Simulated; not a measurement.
# Simulated STM of Cu(100)-p(2x2)-N, hollow site

Aim: Tersoff-Hamann images and vacuum spectra of Cu(100)-p(2x2)-N, hollow site.

Method: plane-wave DFT, PBE-D3(BJ), built-in PAW, in the first sound run; inputs show where later runs differ.

**1. The structure**

The cell holds 17 atoms: 16 Cu and 1 N. Its edges and angles: a = 5.105 Å, b = 5.105 Å, c = 23.429 Å, α = 90.0°, β = 90.0°, γ = 90.0°. Vacuum lies along c.

**2. Relaxation**

The structure is relaxed first, because levels and dipoles at a surface follow the positions of the outer atoms.

Contents of input.yaml:

```yaml
crystal:
  lattice:
    - [5.1053109602, 0.0, 0.0]
    - [0.0, 5.1053109602, 0.0]
    - [0.0, 0.0, 23.4287608199]
  atoms:
    - { symbol: Cu, position: [0.25, 0.25, 0.3628019452] }
    - { symbol: Cu, position: [0.25, 0.75, 0.3628019452] }
    - { symbol: Cu, position: [0.75, 0.25, 0.3628019452] }
    - { symbol: Cu, position: [0.75, 0.75, 0.3628019452] }
    - { symbol: Cu, position: [0.0, 0.0, 0.4398440054] }
    - { symbol: Cu, position: [0.0, 0.5, 0.4398440054] }
    - { symbol: Cu, position: [0.5, 0.0, 0.4398440054] }
    - { symbol: Cu, position: [0.5, 0.5, 0.4398440054] }
    - { symbol: Cu, position: [0.25, 0.25, 0.5168860655] }
    - { symbol: Cu, position: [0.25, 0.75, 0.5168860655] }
    - { symbol: Cu, position: [0.75, 0.25, 0.5168860655] }
    - { symbol: Cu, position: [0.75, 0.75, 0.5168860655] }
    - { symbol: Cu, position: [0.0, 0.0, 0.5939281256] }
    - { symbol: Cu, position: [0.0, 0.5, 0.5939281256] }
    - { symbol: Cu, position: [0.5, 0.0, 0.5939281256] }
    - { symbol: Cu, position: [0.5, 0.5, 0.5939281256] }
    - { symbol: "N", position: [0.25, 0.25, 0.6371980548] }
kpoints:
  mp_grid: { grid: [6, 6, 1] }
hamiltonian:
  xc: pbe
  dispersion: d3bj
scf:
  occupations: { method: fermi_dirac, width: 0.1 }
  convergence: { dr2_threshold: 1.0e-08 }
efield:
  axis: 3
  dipole_correction: true
  ramp_position: 0.97
  ramp_width: 0.06
relax:
  f_tol: 0.015
  max_steps: 90
  constraints: [{ sites: [0, 1, 2, 3, 4, 5, 6, 7] }]
output:
  write_potential: true
  write_density: true
  volumetric_format: npy
```

Run with:

```console
$ dft run input.yaml --threads 4 --pin off --max-ram 12288MiB --backend cpu --events-out ev --progress --plain --runs-dir out
```

Numbers of over 12 decimals in the logs are rounded to 6 here.

What it wrote:

```text
Engine: dft, x86_64-unknown-linux-gnu
Pseudopotentials: kind: paw
Pseudopotential: Cu, paw, valence charge 19, recommended cutoff 420 eV (normal), Cu.paw
Pseudopotential: N, paw, valence charge 5, recommended cutoff 420 eV (normal), N.paw
Functional definition: PBE
  parameter kappa = 0.804
  parameter beta = 0.066725
  exchange = pbe_x(kappa = kappa, mu = beta*pi^2/3)
  correlation = pbe_c(beta = beta)
Crystal: 17 atoms, lattice volume = 610.652 Å³
Basis set: ecut = 420 eV, 11887 PW (Γ), exchange–correlation on 72×72×320 points (8 copies of the dense FFT grid, shifted against one another)
Bands: 186, of which v1, the nominal top of the filled ones, is band 155 counted from 1 (154 counted from 0)
Symmetry: 8 space group operations
Space group: P4mm (ITA 99), of the structure as read, at distance tolerance 8.5e-5 Å
k-points: 10 of 36
Non-local potential: Cu, projectors of the file, l = 0: 3, l = 1: 2, l = 2: 3, l = 3: 1
Non-local potential: N, projectors of the file, l = 0: 2, l = 1: 2, l = 2: 1
PAW form: soft (Blöchl's): semilocal exchange-correlation on the pseudo side does not see the compensation charge
PAW one-centre angular grid: Cu, 590 points (default); XC on 64 Gauss nodes
PAW one-centre angular grid: N, 110 points (default); XC on 64 Gauss nodes
Initial density: superposition of atomic densities (neutral atoms: chi_scale 0, normalization atom), corrected by the library's trained network
Initial wavefunctions: pseudopotential atomic-orbital guess
Functional: x = pbe(κ = 0.804, μ = 0.219515), c = pbe(β = 0.066725)
SCF iter   1: F=—  HF=-106387.631971 eV  |F-HF|=—  |Δ(HF+E_count)|=         —  Δρ=2.26e-3  dr2=4.35e-2  ethr=1.77e-3  p=-0.162 e·Å  D=-4.79e-2 V/Å  ΔV_dip=1.12 eV  dr2_dipole=2.56e-3  V_vac-E_F(+/−)=5.55/4.43 eV  ⟨swp⟩=7.7  Hψ=7965  notcnv=0  defer=122
efield: sawtooth ramp at fractional position 0.9700 (set: `efield.ramp_position`, or a place that a band, a saddle search or an elastic batch's reference lends), width 0.0600; the density the first Hamiltonian is built on has a dipole p = -0.162 e·Å; the dipole correction subtracts the counter field D = -4.79e-2 V/Å, which shifts the + side's vacuum level by +1.12 eV against the − side's; the planar-averaged density in the ramp window peaks in size at 3.9e-5 e/Å³
preconditioner: auto → LDOS  [metal: Δε(μ)=0.095 eV  Ē_g=8.226 eV  σ=0.100 eV  W_gap=0.23  n_scr=130 (ndim 8)  ℏωp=20.2 eV  f_vac=0.631  D(μ)=4.87/eV (n_scr^D=8)  β→1.0]
SCF iter   2: F=—  HF=-106387.664976 eV  |F-HF|=—  |Δ(HF+E_count)|=   3.30e-2  Δρ=4.15e-3  dr2=7.90e-2  ethr=1.41e-5  p=-0.162 e·Å  D=-4.80e-2 V/Å  ΔV_dip=1.12 eV  dr2_dipole=2.96e-3  V_vac-E_F(+/−)=5.62/4.49 eV  ⟨swp⟩=3.0  Hψ=4544  notcnv=0  defer=173
SCF iter   3: F=—  HF=-106387.658635 eV  |F-HF|=—  |Δ(HF+E_count)|=   6.34e-3  Δρ=3.18e-3  dr2=3.48e-2  ethr=1.41e-5  p=-0.163 e·Å  D=-4.84e-2 V/Å  ΔV_dip=1.13 eV  dr2_dipole=8.23e-5  V_vac-E_F(+/−)=5.62/4.49 eV  ⟨swp⟩=2.0  Hψ=3338  notcnv=0  defer=173
SCF iter   4: F=—  HF=-106387.650486 eV  |F-HF|=—  |Δ(HF+E_count)|=   8.15e-3  Δρ=3.66e-4  dr2=7.31e-4  ethr=1.13e-5  p=-0.164 e·Å  D=-4.87e-2 V/Å  ΔV_dip=1.14 eV  dr2_dipole=3.87e-6  V_vac-E_F(+/−)=5.60/4.46 eV  ⟨swp⟩=2.0  Hψ=3221  notcnv=0  defer=173
SCF iter   5: F=—  HF=-106387.650365 eV  |F-HF|=—  |Δ(HF+E_count)|=   1.21e-4  Δρ=2.59e-4  dr2=2.95e-4  ethr=2.37e-7  p=-0.165 e·Å  D=-4.88e-2 V/Å  ΔV_dip=1.14 eV  dr2_dipole=1.63e-5  V_vac-E_F(+/−)=5.61/4.46 eV  ⟨swp⟩=3.0  Hψ=3558  notcnv=0  defer=173
SCF iter   6: F=—  HF=-106387.650339 eV  |F-HF|=—  |Δ(HF+E_count)|=   2.57e-5  Δρ=8.13e-5  dr2=3.33e-5  ethr=9.55e-8  p=-0.164 e·Å  D=-4.87e-2 V/Å  ΔV_dip=1.14 eV  dr2_dipole=1.04e-6  V_vac-E_F(+/−)=5.61/4.47 eV  ⟨swp⟩=2.0  Hψ=2554  notcnv=0  defer=173
SCF iter   7: F=—  HF=-106387.650330 eV  |F-HF|=—  |Δ(HF+E_count)|=   9.01e-6  Δρ=6.14e-5  dr2=1.81e-5  ethr=1.08e-8  p=-0.164 e·Å  D=-4.87e-2 V/Å  ΔV_dip=1.14 eV  dr2_dipole=7.21e-7  V_vac-E_F(+/−)=5.61/4.47 eV  ⟨swp⟩=2.8  Hψ=2963  notcnv=0  defer=173
SCF iter   8: F=—  HF=-106387.650453 eV  |F-HF|=—  |Δ(HF+E_count)|=   1.23e-4  Δρ=2.61e-5  dr2=3.89e-6  ethr=5.87e-9  p=-0.164 e·Å  D=-4.87e-2 V/Å  ΔV_dip=1.14 eV  dr2_dipole=2.90e-7  V_vac-E_F(+/−)=5.61/4.47 eV  ⟨swp⟩=1.9  Hψ=2330  notcnv=0  defer=173
SCF iter   9: F=—  HF=-106387.650454 eV  |F-HF|=—  |Δ(HF+E_count)|=   1.04e-6  Δρ=7.88e-6  dr2=3.18e-7  ethr=1.26e-9  p=-0.164 e·Å  D=-4.87e-2 V/Å  ΔV_dip=1.14 eV  dr2_dipole=1.93e-8  V_vac-E_F(+/−)=5.61/4.47 eV  ⟨swp⟩=2.0  Hψ=2606  notcnv=0  defer=173
SCF iter  10: F=—  HF=-106387.650455 eV  |F-HF|=—  |Δ(HF+E_count)|=   5.34e-7  Δρ=3.09e-6  dr2=4.05e-8  ethr=1.03e-10  p=-0.164 e·Å  D=-4.87e-2 V/Å  ΔV_dip=1.14 eV  dr2_dipole=3.90e-10  V_vac-E_F(+/−)=5.61/4.47 eV  ⟨swp⟩=2.0  Hψ=2579  notcnv=0  defer=173
SCF iter  11: F=-106387.650455 eV  HF=-106387.650455 eV  |F-HF|=1.10e-7  |Δ(HF+E_count)|=   2.02e-7  Δρ=1.09e-6  dr2=4.79e-9  ethr=3.24e-12  p=-0.164 e·Å  D=-4.87e-2 V/Å  ΔV_dip=1.14 eV  dr2_dipole=1.01e-10  V_vac-E_F(+/−)=5.61/4.47 eV  ⟨swp⟩=9.3  Hψ=12478  notcnv=0
SCF 1 converged in 11 iterations: F = -106387.650455 eV  dr2 = 4.79e-9
  greatest PAW one-centre occupation: 1.000 electrons in one spin orbital (limit 2), on the Cu atom at site 3 (counted from 0), in its partial waves of l = 0
relax step   1: F+E_penalty+E_count = -106387.65045533 eV  Δ(F+E_penalty+E_count) = +0.000e0 eV  max|allowed force component| = 2.530e0 eV/Å  Δτ_max = 0.0000 Å  (11 SCF iters, accepted)
Initial density: handed on by an earlier stage of this run
Initial wavefunctions: those handed on with the density
iter 1 solved again at ethr=4.99e-5 eV; its pass at ethr=3.10e-3 eV (dr2=1.54e-1 eV) is discarded
SCF iter   1: F=—  HF=-106387.993259 eV  |F-HF|=—  |Δ(HF+E_count)|=         —  Δρ=5.92e-3  dr2=1.53e-1  ethr=4.99e-5  p=-0.164 e·Å  D=-4.87e-2 V/Å  ΔV_dip=1.14 eV  dr2_dipole=3.88e-4  V_vac-E_F(+/−)=5.61/4.47 eV  ⟨swp⟩=2.0  Hψ=6837  notcnv=0  defer=178
efield: sawtooth ramp at fractional position 0.9700 (set: `efield.ramp_position`, or a place that a band, a saddle search or an elastic batch's reference lends), width 0.0600; the density the first Hamiltonian is built on has a dipole p = -0.164 e·Å; the dipole correction subtracts the counter field D = -4.87e-2 V/Å, which shifts the + side's vacuum level by +1.14 eV against the − side's; the planar-averaged density in the ramp window peaks in size at 1.7e-5 e/Å³
preconditioner: auto → LDOS  [metal: Δε(μ)=0.135 eV  Ē_g=8.299 eV  σ=0.100 eV  W_gap=0.32  n_scr=130 (ndim 8)  ℏωp=20.2 eV  f_vac=0.634  D(μ)=4.61/eV (n_scr^D=8)  β→1.0]
[...]
efield: sawtooth ramp at fractional position 0.9700 (set: `efield.ramp_position`, or a place that a band, a saddle search or an elastic batch's reference lends), width 0.0600; the density the first Hamiltonian is built on has a dipole p = -0.064 e·Å; the dipole correction subtracts the counter field D = -1.91e-2 V/Å, which shifts the + side's vacuum level by +0.45 eV against the − side's; the planar-averaged density in the ramp window peaks in size at 1.5e-5 e/Å³
preconditioner: auto → LDOS  [metal: Δε(μ)=0.147 eV  Ē_g=8.314 eV  σ=0.100 eV  W_gap=0.34  n_scr=130 (ndim 8)  ℏωp=20.2 eV  f_vac=0.637  D(μ)=4.67/eV (n_scr^D=8)  β→1.0]
SCF iter   2: F=—  HF=-106388.250584 eV  |F-HF|=—  |Δ(HF+E_count)|=   5.24e-4  Δρ=5.92e-4  dr2=1.59e-3  ethr=7.32e-7  p=-0.063 e·Å  D=-1.85e-2 V/Å  ΔV_dip=0.43 eV  dr2_dipole=5.32e-5  V_vac-E_F(+/−)=4.93/4.50 eV  ⟨swp⟩=2.0  Hψ=3694  notcnv=0  defer=177
SCF iter   3: F=—  HF=-106388.250593 eV  |F-HF|=—  |Δ(HF+E_count)|=   9.05e-6  Δρ=7.06e-4  dr2=1.98e-3  ethr=5.13e-7  p=-0.066 e·Å  D=-1.97e-2 V/Å  ΔV_dip=0.46 eV  dr2_dipole=2.91e-5  V_vac-E_F(+/−)=4.96/4.50 eV  ⟨swp⟩=2.5  Hψ=3281  notcnv=0  defer=177
SCF iter   4: F=—  HF=-106388.250284 eV  |F-HF|=—  |Δ(HF+E_count)|=   3.08e-4  Δρ=2.70e-4  dr2=3.07e-4  ethr=5.13e-7  p=-0.066 e·Å  D=-1.95e-2 V/Å  ΔV_dip=0.46 eV  dr2_dipole=5.83e-11  V_vac-E_F(+/−)=4.96/4.50 eV  ⟨swp⟩=2.0  Hψ=2515  notcnv=0  defer=177
SCF iter   5: F=—  HF=-106388.250218 eV  |F-HF|=—  |Δ(HF+E_count)|=   6.65e-5  Δρ=8.32e-5  dr2=2.61e-5  ethr=9.93e-8  p=-0.065 e·Å  D=-1.93e-2 V/Å  ΔV_dip=0.45 eV  dr2_dipole=1.87e-8  V_vac-E_F(+/−)=4.95/4.50 eV  ⟨swp⟩=2.1  Hψ=2581  notcnv=0  defer=177
SCF iter   6: F=—  HF=-106388.250305 eV  |F-HF|=—  |Δ(HF+E_count)|=   8.69e-5  Δρ=1.44e-5  dr2=8.56e-7  ethr=8.43e-9  p=-0.065 e·Å  D=-1.92e-2 V/Å  ΔV_dip=0.45 eV  dr2_dipole=2.65e-10  V_vac-E_F(+/−)=4.95/4.50 eV  ⟨swp⟩=2.0  Hψ=3033  notcnv=0  defer=177
SCF iter   7: F=—  HF=-106388.250307 eV  |F-HF|=—  |Δ(HF+E_count)|=   2.01e-6  Δρ=7.81e-6  dr2=3.12e-7  ethr=2.77e-10  p=-0.065 e·Å  D=-1.92e-2 V/Å  ΔV_dip=0.45 eV  dr2_dipole=3.74e-8  V_vac-E_F(+/−)=4.95/4.50 eV  ⟨swp⟩=3.0  Hψ=3488  notcnv=0  defer=177
SCF iter   8: F=—  HF=-106388.250307 eV  |F-HF|=—  |Δ(HF+E_count)|=   4.63e-7  Δρ=4.34e-6  dr2=9.51e-8  ethr=1.01e-10  p=-0.065 e·Å  D=-1.92e-2 V/Å  ΔV_dip=0.45 eV  dr2_dipole=1.14e-8  V_vac-E_F(+/−)=4.95/4.50 eV  ⟨swp⟩=2.0  Hψ=2387  notcnv=0  defer=177
SCF iter   9: F=-106388.250307 eV  HF=-106388.250307 eV  |F-HF|=2.33e-8  |Δ(HF+E_count)|=   1.56e-7  Δρ=1.24e-6  dr2=8.47e-9  ethr=3.24e-12  p=-0.065 e·Å  D=-1.92e-2 V/Å  ΔV_dip=0.45 eV  dr2_dipole=6.34e-10  V_vac-E_F(+/−)=4.95/4.50 eV  ⟨swp⟩=8.1  Hψ=13376  notcnv=0
SCF 6 converged in 9 iterations: F = -106388.250307 eV  dr2 = 8.47e-9
relax step   6: F+E_penalty+E_count = -106388.25030750 eV  Δ(F+E_penalty+E_count) = -1.315e-3 eV  max|allowed force component| = 6.277e-3 eV/Å  Δτ_max = 0.0117 Å  (9 SCF iters, accepted)
NSCF: frozen V_eff on 10 k-points
the band table was solved once a step of the walk had ended and its energy, with any forces and stress, was formed, with the checks that follow a solve (9007 applications of the Hamiltonian). They found nothing against the state; the energy, forces and stress were not computed again (output.eigenvalues in the input reference)
WARN: The output density's exchange-correlation potential varies sharply where the density is thin. Do not read a vacuum level from v_tot or v_xc, or from such a field of the output density. On a cell that repeats whose density bears no net charge and no dipole along the vacuum's axis use v_es (v_loc + v_h of the components); under efield.dipole_correction with no amplitude use v_es + v_field, which holds any externa [...]
SCF converged after 9 iterations
Free energy (F): -106388.250307 eV
Harris-Foulkes:  -106388.250307 eV  (|F-HF|=2.33e-8)
Internal energy: -106388.085984 eV  (E = F + TS)
E sigma→0 (E₀):  -106388.168146 eV
Entropy (-TS):   -0.164323 eV (-9.666 meV/atom)
Fermi energy:    2.118697 eV
Dipole field:    D = -0.019175 V/Å  (p = -0.064711 e·Å, saw-weighted, corrected)
Work function:   Φ+ = 4.9487 eV   Φ− = 4.4995 eV
Levels:          The Fermi level and band energies are counted from a zero that moves with the ramp; work functions are not
--- Per-component energies (eV) ---
  E_band       = -10200.680123
  E_kinetic    = 4920.584927
  E_local      = -693681.747399  (includes V_loc(G=0)·N_el)
  E_nonlocal   = 6302.732581
  E_hartree    = 340724.840743
  E_xc         = -1483.299715
  E_vxc        = -1912.108750  (∫ρ·V_xc dr)
  E_paw        = -26748.680993  (= ΣΔE_a)
  E_vpaw       = -7277.076467  (= ΣTr[D̂ρ^β])
  E_aug_tail   = 0.004589  (compensation charges beyond the density's cutoff)
  E_efield     = 0.000620  (sawtooth field / dipole correction)
  E_vefield    = -2.771263  (∫n·V_field dr)
  E_ewald      = 263584.237044
  E_disp       = -6.758383  (pairwise vdW)
  E_smearing   = -0.164323  (= −TS)
  E_closure    = 0.000000  (closes the sum)
  Σ components = -106388.250307   (vs F -106388.250307, Δ=0.00e0)
--- Forces (eV/Å), atoms counted from 1 ---
  atom   1  Cu     0.00000000     0.00000000     0.25894033
  atom   2  Cu     0.00000000     0.00000000     0.25512826
  atom   3  Cu     0.00000000     0.00000000     0.25512826
  atom   4  Cu    -0.00000000     0.00000000     0.26305581
  atom   5  Cu    -0.03509455    -0.03509455    -0.26103500
  atom   6  Cu    -0.03509455     0.03509455    -0.26103500
  atom   7  Cu     0.03509455    -0.03509455    -0.26103500
  atom   8  Cu     0.03509455     0.03509455    -0.26103500
  atom   9  Cu     0.00000000     0.00000000    -0.00412733
  atom  10  Cu     0.00000000     0.00000000     0.00627671
  atom  11  Cu     0.00000000     0.00000000     0.00627671
  atom  12  Cu     0.00000000     0.00000000    -0.00611364
  atom  13  Cu    -0.00015264    -0.00015264     0.00196437
  atom  14  Cu    -0.00015264     0.00015264     0.00196437
  atom  15  Cu     0.00015264    -0.00015264     0.00196437
  atom  16  Cu     0.00015264     0.00015264     0.00196437
  atom  17  N      0.00000000     0.00000000     0.00161620
  max |Σ_I F_I| component: 1.01e-4 eV/Å
--- Band table (eV; the first three rows and the last of 10) ---
  k-point 0: bands = [... 151 lower, 1.7631, 1.8225, 1.8225, 1.8612, 1.9710, 2.0888, 2.0888, 2.3741, ... 27 higher]
  k-point 1: bands = [... 151 lower, 1.3455, 1.4984, 2.0112, 2.0590, 2.3720, 2.4771, 2.6240, 3.3359, ... 27 higher]
  k-point 2: bands = [... 151 lower, 1.4775, 1.5341, 2.3136, 2.4344, 2.4797, 3.0812, 3.1344, 3.7176, ... 27 higher]
  k-point 9: bands = [... 151 lower, 0.9162, 1.2711, 1.8817, 1.8817, 2.2827, 2.3452, 3.7607, 3.7607, ... 27 higher]
--- Relaxed structure (6 steps of the walk, 6 accepted, 0 SCFs on fresh bases) ---
  F+E_penalty+E_count = -106388.25030750 eV   max|allowed force component| = 6.277e-3 eV/Å
  atoms:
    - { symbol: Cu, position: [0.25, 0.25, 0.362802] }
    - { symbol: Cu, position: [0.25, 0.75, 0.362802] }
    - { symbol: Cu, position: [0.75, 0.25, 0.362802] }
    - { symbol: Cu, position: [0.75, 0.75, 0.362802] }
    - { symbol: Cu, position: [0.0, 0.0, 0.4398440054] }
    - { symbol: Cu, position: [0.0, 0.5, 0.4398440054] }
    - { symbol: Cu, position: [0.5, 0.0, 0.4398440054] }
    - { symbol: Cu, position: [0.5, 0.5, 0.4398440054] }
    - { symbol: Cu, position: [0.25, 0.25, 0.515077] }
    - { symbol: Cu, position: [0.25, 0.75, 0.515096] }
    - { symbol: Cu, position: [0.75, 0.25, 0.515096] }
    - { symbol: Cu, position: [0.75, 0.75, 0.517644] }
    - { symbol: Cu, position: [-0.00564564, -0.00564564, 0.592981] }
    - { symbol: Cu, position: [-0.00564564, 0.505646, 0.592981] }
    - { symbol: Cu, position: [0.505646, -0.00564564, 0.592981] }
    - { symbol: Cu, position: [0.505646, 0.505646, 0.592981] }
    - { symbol: N, position: [0.25, 0.25, 0.613134] }
```

The job ended after 1.9 min (4 threads of Intel Xeon Platinum 8559C (Emerald Rapids), shared host; peak memory 2.7 GiB; 7.5 min of CPU time).

This run has no spin polarisation although its electron count is odd.

The steps of the relaxation:

| step | energy less that of the first step (eV) | largest force component (eV/Å) |
| --- | --- | --- |
| 1 | 0.0000 | 2.5304 |
| 2 | -0.3072 | 1.7532 |
| 3 | -0.5482 | 0.4604 |
| 4 | -0.5842 | 0.1949 |
| 5 | -0.5985 | 0.0741 |
| 6 | -0.5999 | 0.0063 |

The run keeps the 8 symmetry operations that it works with, so distortions that break them were not tested.

The atoms that moved most (Å):

| atom | dx | dy | dz | length |
| --- | --- | --- | --- | --- |
| N17 | 0.000 | 0.000 | -0.564 | 0.564 |
| Cu16 | 0.029 | 0.029 | -0.022 | 0.046 |
| Cu15 | 0.029 | -0.029 | -0.022 | 0.046 |
| Cu14 | -0.029 | 0.029 | -0.022 | 0.046 |
| Cu13 | -0.029 | -0.029 | -0.022 | 0.046 |
| Cu9 | 0.000 | 0.000 | -0.042 | 0.042 |
| Cu11 | 0.000 | 0.000 | -0.042 | 0.042 |
| Cu10 | 0.000 | 0.000 | -0.042 | 0.042 |

Final coordinates:

```
Cu N
1.0
     5.10531    0.00000    0.00000
     0.00000    5.10531    0.00000
     0.00000    0.00000   23.42876
Cu N
16 1
Cartesian
  1.2763 1.2763 8.5000
  1.2763 3.8290 8.5000
  3.8290 1.2763 8.5000
  3.8290 3.8290 8.5000
  0.0000 0.0000 10.3050
  0.0000 2.5527 10.3050
  2.5527 0.0000 10.3050
  2.5527 2.5527 10.3050
  1.2763 1.2763 12.0676
  1.2763 3.8290 12.0681
  3.8290 1.2763 12.0681
  3.8290 3.8290 12.1278
  -0.0288 -0.0288 13.8928
  -0.0288 2.5815 13.8928
  2.5815 -0.0288 13.8928
  2.5815 2.5815 13.8928
  1.2763 1.2763 14.3650
```

Numbers from this step:

```
energy at zero smearing        : -106388.1681 eV
work function, upper face      : 4.949 eV
work function, lower face      : 4.499 eV
dipole along the normal        : -0.06471 e·Å
step between the vacuum levels : 0.4493 eV
```

The relaxation took 6 steps and lowered the energy by 0.60 eV; the largest force on the free atoms ends at 0.0063 eV/Å.

The work function of the upper face is 4.95 eV.

(Part 1 of 3 ends here.)

[Logs are printed without paths, hosts, clocks, repeated set-up lines and the standing remarks that a program may print on its own settings, such as how far it seeks lower states.]

[Hosts, paths, dates, database ids (printed as entryN), source tags and the programs' standing remarks are cut or masked in the printed files.]
